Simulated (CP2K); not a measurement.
The C K edge of furfural was computed by TDDFT (CP2K XAS_TDP, aug-cc-pVDZ, TDA) at these levels: PBEh(45%), PBEh(45%) + GW2X and PBEh(60%). The first three lines of C2 (bonded to C, O and H) with a strength over 0.0015, energy in eV and strength:

```csv
run,first,second,third
1,288.19 (0.058),293.47 (0.025),294.29 (0.003)
2,281.57 (0.060),286.85 (0.025),287.67 (0.003)
3,285.32 (0.071),291.54 (0.027),292.05 (0.009)
```

Q: Which run is which?

Run 1: PBEh(45%) + GW2X (45 % exact exchange). Run 2: PBEh(45%) (45 % exact exchange). Run 3: PBEh(60%) (60 % exact exchange). Self-interaction lifts the core level, so the uncorrected lines rise with the share of exact exchange. The GW2X run keeps the spacings of its parent: 5.28 eV between the first two lines in run 1, 5.28 eV in run 2. Its shift is +6.62 eV, since the Kohn–Sham level at this share of exchange lies that far above the quasiparticle level.

What the underlying runs cost (CP2K, core-level spectrum, C5H4O2, 11 atoms, basis aug-cc-pVDZ), all on 4 threads of Arm Neoverse V2, shared host:

| level | runs | wall time |
| --- | --- | --- |
| PBEh(45%), all-electron | 2 | 23 to 52 s each |
| PBEh(60%), all-electron | 1 | 52 s |

[Banner, clock and machine lines of the logs are left out without a mark of their own.]

[Logs are printed without paths, hosts, clocks, repeated set-up lines and the standing remarks that a program may print on its own settings, such as how far it seeks lower states.]

[Hosts, paths, dates, database ids (printed as entryN), source tags and the programs' standing remarks are cut or masked in the printed files.]
